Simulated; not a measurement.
**How SrCl2 (Fm-3m) expands on warming**

Aim: the lattice, expansion, heat capacity and bulk modulus of SrCl2 as it warms.

Method: DFT RPBE, scalar-relativistic, plane waves, PAW.

## 1. The structure

The structure is cubic, space group Fm-3m (No. 225). The conventional cell has a = 6.977 Å, b = 6.977 Å, c = 6.977 Å, α = 90.00°, β = 90.00°, γ = 90.00°. Nearest to Sr lie 8 Cl at 3.02 Å. Cl has 4 Sr at 3.02 Å nearest. Farther neighbours and most contacts between anions are not listed.

## 2. Probe on a coarse mesh

A cheap single point shows whether the cell is a metal or an insulator and how far it is from rest; that sets the k-mesh and the occupations of what follows.

input.yaml

```yaml
crystal:
  lattice:
    - [0.0, 3.48835, 3.48835]
    - [3.48835, 0.0, 3.48835]
    - [3.48835, 3.48835, 0.0]
  atoms:
    - { symbol: Sr, position: [0.0, 0.0, 0.0] }
    - { symbol: Cl, position: [0.25, 0.25, 0.25] }
    - { symbol: Cl, position: [0.75, 0.75, 0.75] }
kpoints:
  mp_grid: { grid: [4, 4, 4] }
hamiltonian:
  xc: rpbe
scf:
  occupations: { method: gaussian, width: 0.1 }
output:
  forces: true
  stress: true
  eigenvalues: true
```

The run is started by

```console
dft run input.yaml --threads 4 --pin off --max-ram 8192MiB --backend cpu --events-out ev --progress --plain --runs-dir out
```

Numbers of over 12 decimals in the logs are rounded to 6 here.

The log of the run:

```text
Engine: dft, x86_64-unknown-linux-gnu
Pseudopotentials: kind: paw
Pseudopotential: Sr, paw, valence charge 10, recommended cutoff 420 eV (normal), Sr.paw
Pseudopotential: Cl, paw, valence charge 7, recommended cutoff 420 eV (normal), Cl.paw
Functional definition: RPBE
  parameter kappa = 0.804
  parameter beta = 0.066725
  exchange = rpbe_x(kappa = kappa, mu = beta*pi^2/3)
  correlation = pbe_c(beta = beta)
Crystal: 3 atoms, lattice volume = 84.897 Å³
Basis set: ecut = 420 eV, 1639 PW (Γ), exchange–correlation on 72×72×72 points (8 copies of the dense FFT grid, shifted against one another)
Bands: 16, of which v1, the nominal top of the filled ones, is band 12 counted from 1 (11 counted from 0)
Symmetry: 48 space group operations
Space group: Fm-3m (ITA 225), of the structure as read, at distance tolerance 4.4e-5 Å
k-points: 8 of 64
Non-local potential: Sr, projectors of the file, l = 0: 3, l = 1: 2, l = 2: 2
Non-local potential: Cl, projectors of the file, l = 0: 2, l = 1: 2, l = 2: 2
PAW form: soft (Blöchl's): semilocal exchange-correlation on the pseudo side does not see the compensation charge
PAW frozen core: Sr, regenerated for the run's functional, and the local potential with it (the file was generated under x = pbe(κ = 0.804, μ = 0.219515), c = pbe(β = 0.066725))
PAW frozen core: Cl, regenerated for the run's functional, and the local potential with it (the file was generated under x = pbe(κ = 0.804, μ = 0.219515), c = pbe(β = 0.066725))
PAW one-centre angular grid: Sr, 110 points (default); XC on 64 Gauss nodes
PAW one-centre angular grid: Cl, 110 points (default); XC on 64 Gauss nodes
Initial density: superposition of atomic densities (neutral atoms: chi_scale 0, normalization atom), corrected by the library's trained network
Initial wavefunctions: pseudopotential atomic-orbital guess
Functional: x = rpbe, c = pbe(β = 0.066725)
SCF iter   1: F=—  HF=-5724.923196 eV  |F-HF|=—  |Δ(HF+E_count)|=         —  Δρ=2.60e-3  dr2=6.15e-3  ethr=1.77e-3  ⟨swp⟩=9.5  Hψ=907  notcnv=0
preconditioner: auto → none  [insulator: Δε(μ)=5.689 eV  Ē_g=14.261 eV  σ=0.100 eV  W_gap=1.00  n_scr=14 (ndim 8)  ℏωp=18.9 eV  f_vac=0.093  D(μ)=0.00/eV (n_scr^D=0)  ε∞_Penn≈2.8]
SCF iter   2: F=—  HF=-5724.922895 eV  |F-HF|=—  |Δ(HF+E_count)|=   3.01e-4  Δρ=1.25e-3  dr2=7.01e-4  ethr=2.56e-5  ⟨swp⟩=2.4  Hψ=285  notcnv=0
SCF iter   3: F=—  HF=-5724.923096 eV  |F-HF|=—  |Δ(HF+E_count)|=   2.01e-4  Δρ=4.08e-4  dr2=1.05e-4  ethr=2.92e-6  ⟨swp⟩=2.1  Hψ=188  notcnv=0
SCF iter   4: F=—  HF=-5724.923135 eV  |F-HF|=—  |Δ(HF+E_count)|=   3.91e-5  Δρ=3.05e-5  dr2=2.91e-7  ethr=4.36e-7  ⟨swp⟩=2.6  Hψ=225  notcnv=0
SCF iter   5: F=—  HF=-5724.923167 eV  |F-HF|=—  |Δ(HF+E_count)|=   3.13e-5  Δρ=8.74e-6  dr2=2.12e-8  ethr=1.21e-9  ⟨swp⟩=2.1  Hψ=233  notcnv=0
SCF iter   6: F=-5724.923167 eV  HF=-5724.923167 eV  |F-HF|=5.09e-11  |Δ(HF+E_count)|=   9.01e-8  Δρ=1.24e-6  dr2=1.42e-9  ethr=8.82e-11  ⟨swp⟩=4.4  Hψ=696  notcnv=0
SCF 1 converged in 6 iterations: F = -5724.923167 eV  dr2 = 1.42e-9
  greatest PAW one-centre occupation: 0.987 electrons in one spin orbital (limit 2), on the Sr atom at site 0 (counted from 0), in its partial waves of l = 0
SCF converged after 6 iterations
Free energy (F): -5724.923167 eV
Harris-Foulkes:  -5724.923167 eV  (|F-HF|=5.09e-11)
Internal energy: -5724.923167 eV  (E = F + TS)
E sigma→0 (E₀):  -5724.923167 eV
Fermi energy:    6.052941 eV
--- Per-component energies (eV) ---
  E_band       = -144.323345
  E_kinetic    = 569.645688
  E_local      = -1181.682756  (includes V_loc(G=0)·N_el)
  E_nonlocal   = 256.629244
  E_hartree    = 326.403194
  E_xc         = -390.881117
  E_vxc        = -408.874357  (∫ρ·V_xc dr)
  E_paw        = -4026.119225  (= ΣΔE_a)
  E_vpaw       = -32.848349  (= ΣTr[D̂ρ^β])
  E_aug_tail   = 0.000174  (compensation charges beyond the density's cutoff)
  E_ewald      = -1278.767635
  E_core_change = -0.150732  (= ΣΔE_core)
  E_smearing   = -0.000000  (= −TS)
  E_closure    = -0.000000  (closes the sum)
  Σ components = -5724.923167   (vs F -5724.923167, Δ=0.00e0)
--- Forces (eV/Å), atoms counted from 1 ---
  atom   1  Sr    -0.00000000     0.00000000     0.00000000
  atom   2  Cl     0.00000000    -0.00000000    -0.00000000
  atom   3  Cl     0.00000000     0.00000000     0.00000000
  max |Σ_I F_I| component: 2.31e-18 eV/Å
--- Stress (GPa, compression-positive) ---
        2.986009       0.000000      -0.000000
        0.000000       2.986009       0.000000
       -0.000000       0.000000       2.986009
  P = ⅓ Tr σ = 2.9860 GPa (29.860 kbar)
--- Band table (eV; the first three rows and the last of 8) ---
  k-point 0: bands = [... 8 lower, 1.1311, 2.8862, 2.8862, 2.8862, 8.8905, 9.4808, 9.4808, 12.4137]
  k-point 1: bands = [... 8 lower, 1.4932, 2.3279, 2.5900, 2.5900, 9.8684, 9.8684, 9.9670, 11.1591]
  k-point 2: bands = [... 8 lower, 1.7643, 1.9356, 2.1875, 2.1875, 10.1012, 10.1012, 10.8442, 11.3864]
  k-point 7: bands = [... 8 lower, 2.0301, 2.0301, 2.9124, 3.1135, 9.6673, 10.4060, 10.5672, 10.5672]
```

It took 0.33 s on 4 threads of Intel Xeon Platinum 8488C (Sapphire Rapids), shared host; peak memory 0.38 GiB; 0.83 s of CPU time.

A gap read on the k-mesh alone can miss the band edges.

Numbers from this step:

| Item | Value |
| --- | --- |
| pressure | 2.986 GPa |
| gap on the k-mesh | 5.677 eV |
| volume per atom | 28.30 Å³ |

The start is under 3.0 GPa at this level and looks like an insulator or semiconductor on this mesh.

## 3. Finding the static equilibrium

Phonons are second derivatives about a minimum, so cell and atoms are relaxed first, inside the symmetry of the start.

input.yaml, the sections that differ from step 2:

```yaml
kpoints:
  mp_grid: { grid: [6, 6, 6] }
scf:
  occupations: { method: gaussian, width: 0.02 }
relax:
  adjacent_minimum: "off"
  f_tol: 0.005
  max_steps: 80
  cell: { stress_tol: 0.05 }
# crystal, hamiltonian, output: as in step 2
```

The log of the run:

```text
[...]
Crystal: 3 atoms, lattice volume = 84.897 Å³
Basis set: ecut = 420 eV, 1639 PW (Γ), exchange–correlation on 72×72×72 points (8 copies of the dense FFT grid, shifted against one another)
Bands: 16, of which v1, the nominal top of the filled ones, is band 12 counted from 1 (11 counted from 0)
Symmetry: 48 space group operations
[...]
k-points: 16 of 216
[...]
SCF iter   1: F=—  HF=-5724.922626 eV  |F-HF|=—  |Δ(HF+E_count)|=         —  Δρ=2.59e-3  dr2=6.17e-3  ethr=1.77e-3  ⟨swp⟩=9.7  Hψ=1897  notcnv=0
[...]
SCF iter   6: F=-5724.923215 eV  HF=-5724.923215 eV  |F-HF|=3.37e-9  |Δ(HF+E_count)|=   7.98e-8  Δρ=2.39e-6  dr2=3.51e-9  ethr=1.51e-10  ⟨swp⟩=3.6  Hψ=1218  notcnv=0
SCF 1 converged in 6 iterations: F = -5724.923215 eV  dr2 = 3.51e-9
[...]
relax step   1: F+E_penalty+E_count = -5724.92321529 eV  Δ(F+E_penalty+E_count) = +0.000e0 eV  max|allowed force component| = 1.060e-18 eV/Å  Δτ_max = 0.0000 Å  P = +2.986 GPa  Ω = 84.897 Å³  (6 SCF iters, dr2 threshold 1.00e-7 eV, accepted)
Crystal: 3 atoms, lattice volume = 91.890 Å³
Basis set: ecut = 420 eV, 1807 PW (Γ), exchange–correlation on 72×72×72 points (8 copies of the dense FFT grid, shifted against one another)
[...]
iter 1 solved again at ethr=9.23e-5 eV; its pass at ethr=3.10e-3 eV (dr2=2.22e-2 eV) is discarded
[...]
SCF iter   5: F=-5724.989031 eV  HF=-5724.989031 eV  |F-HF|=5.61e-7  |Δ(HF+E_count)|=   6.70e-6  Δρ=2.34e-5  dr2=2.22e-7  ethr=1.25e-9  ⟨swp⟩=5.8  Hψ=1568  notcnv=0
SCF 2 converged in 5 iterations: F = -5724.989031 eV  dr2 = 2.22e-7
relax step   2: F+E_penalty+E_count = -5724.98903125 eV  Δ(F+E_penalty+E_count) = -6.582e-2 eV  max|allowed force component| = 7.517e-18 eV/Å  Δτ_max = 0.0000 Å  P = +0.223 GPa  Ω = 91.890 Å³  energy of the carried Pulay correction = -9.192e-5 eV  (5 SCF iters, dr2 threshold 3.00e-7 eV, accepted)
Crystal: 3 atoms, lattice volume = 92.506 Å³
[...]
SCF iter   4: F=-5724.989512 eV  HF=-5724.989512 eV  |F-HF|=7.12e-8  |Δ(HF+E_count)|=   5.86e-7  Δρ=9.73e-6  dr2=6.60e-8  ethr=5.20e-10  ⟨swp⟩=5.4  Hψ=1564  notcnv=0
SCF 3 converged in 4 iterations: F = -5724.989512 eV  dr2 = 6.60e-8
relax step   3: F+E_penalty+E_count = -5724.98951163 eV  Δ(F+E_penalty+E_count) = -4.804e-4 eV  max|allowed force component| = 1.079e-17 eV/Å  Δτ_max = 0.0000 Å  P = +0.031 GPa  Ω = 92.506 Å³  energy of the carried Pulay correction = -9.968e-5 eV  (4 SCF iters, dr2 threshold 1.25e-7 eV, accepted)
[...]
SCF iter   5: F=-5724.989679 eV  HF=-5724.989679 eV  |F-HF|=2.64e-11  |Δ(HF+E_count)|=  3.90e-10  Δρ=1.43e-7  dr2=8.75e-12  ethr=1.00e-12  ⟨swp⟩=7.1  Hψ=1371  notcnv=0
SCF 4 converged in 5 iterations: F = -5724.989679 eV  dr2 = 8.75e-12
[...]
relax step   4: F+E_penalty+E_count = -5724.98967928 eV  Δ(F+E_penalty+E_count) = -1.677e-4 eV  max|allowed force component| = 1.253e-17 eV/Å  Δτ_max = 0.0000 Å  P = +0.034 GPa  Ω = 92.506 Å³  stress off target by 3.44e-2 GPa  SCF on the basis re-selected at this cell (its energy is not comparable with the rows above)  (5 SCF iters)
basis re-selected at this cell: Δ(F+E_penalty+E_count) = -1.677e-4 eV, ΔP = +0.004 GPa vs the last step (what re-selecting the basis moved, of the pressure what is left beyond the Pulay correction that the steps carried, after the strain that the cell walked since its last selection, with what the two solves' SCF thresholds leave and, on support functions, any second-order correction that the steps lacked; it is no m [...]
SCF converged after 5 iterations
Free energy (F): -5724.989679 eV
[...]
Internal energy: -5724.989679 eV  (E = F + TS)
E sigma→0 (E₀):  -5724.989679 eV
Fermi energy:    5.112311 eV
[...]
--- Stress (GPa, compression-positive) ---
        0.034361      -0.000000      -0.000000
       -0.000000       0.034361      -0.000000
       -0.000000      -0.000000       0.034361
  P = ⅓ Tr σ = 0.0344 GPa (0.344 kbar)
--- Band table (eV; the first three rows and the last of 16) ---
  k-point 0: bands = [... 8 lower, 0.6397, 2.1484, 2.1484, 2.1484, 7.7806, 8.7119, 8.7119, 11.3164]
  k-point 1: bands = [... 8 lower, 0.7870, 1.8876, 2.0255, 2.0255, 8.3228, 8.8772, 8.8772, 10.4057]
  k-point 2: bands = [... 8 lower, 1.0682, 1.4481, 1.7423, 1.7423, 9.1439, 9.1439, 9.2701, 10.2420]
  k-point 15: bands = [... 8 lower, 1.0874, 1.7381, 2.1656, 2.3857, 8.5988, 9.4493, 9.6860, 9.7535]
--- Relaxed structure (3 steps of the walk, 3 accepted, 1 SCFs on fresh bases) ---
  F+E_penalty+E_count = -5724.98967928 eV   max|allowed force component| = 1.253e-17 eV/Å   (the final SCF, on the basis selected at the relaxed cell)
  cell:  # Å, volume = 92.5059 Å³
    - [0, 3.589603, 3.589603]
    - [3.589603, 0, 3.589603]
    - [3.589603, 3.589603, 0]
  atoms:
    - { symbol: Sr, position: [0, 0, 0] }
    - { symbol: Cl, position: [0.250000, 0.250000, 0.250000] }
    - { symbol: Cl, position: [0.750000, 0.750000, 0.750000] }
```

Run time: 1.5 s. Hardware: 4 threads; peak memory 0.42 GiB.

The steps of the relaxation:

```tsv
step	energy less that of the first step (eV)	largest force component (eV/Å)	pressure (GPa)	volume (Å³)
1	0.0000	0.0000	2.99	84.90
2	-0.0658	0.0000	0.22	91.89
3	-0.0663	0.0000	0.03	92.51
4*	-0.0665	0.0000	0.03	92.51
```

Relaxation steps marked * repeat the geometry before them on a plane-wave basis chosen anew for their cell, so energy and pressure can jump there.

The run keeps the 48 symmetry operations that it works with, so distortions that break them were not tested.

```tsv
conventional cell, symmetrised	before	after	change
a (Å)	6.977	7.179	+2.9 %
b (Å)	6.977	7.179	+2.9 %
c (Å)	6.977	7.179	+2.9 %
volume (Å³/atom)	28.30	30.84	+9.0 %
```

Final coordinates:

```cif
data_structure
_symmetry_space_group_name_H-M 'P 1'
_symmetry_Int_Tables_number 1
_cell_length_a 5.0765
_cell_length_b 5.0765
_cell_length_c 5.0765
_cell_angle_alpha 60.000
_cell_angle_beta 60.000
_cell_angle_gamma 60.000
_cell_volume 92.51
loop_
_atom_site_label
_atom_site_type_symbol
_atom_site_fract_x
_atom_site_fract_y
_atom_site_fract_z
_atom_site_occupancy
Sr1 Sr 0.00000 0.00000 0.00000 1
Cl2 Cl 0.25000 0.25000 0.25000 1
Cl3 Cl 0.75000 0.75000 0.75000 1
```

Numbers from this step:

```
pressure          : 0.03436 GPa
gap on the k-mesh : 5.337 eV
volume per atom   : 30.84 Å³
```

The relaxation ends with a pressure of 0.03 GPa.

(Continued in part 2 of 4.)

[Logs are printed without paths, hosts, clocks, repeated set-up lines and the standing remarks that a program may print on its own settings, such as how far it seeks lower states.]

[Hosts, paths, dates, database ids (printed as entryN), source tags and the programs' standing remarks are cut or masked in the printed files.]

[A step with changed settings may run another functional than the one named; its input shows which.]
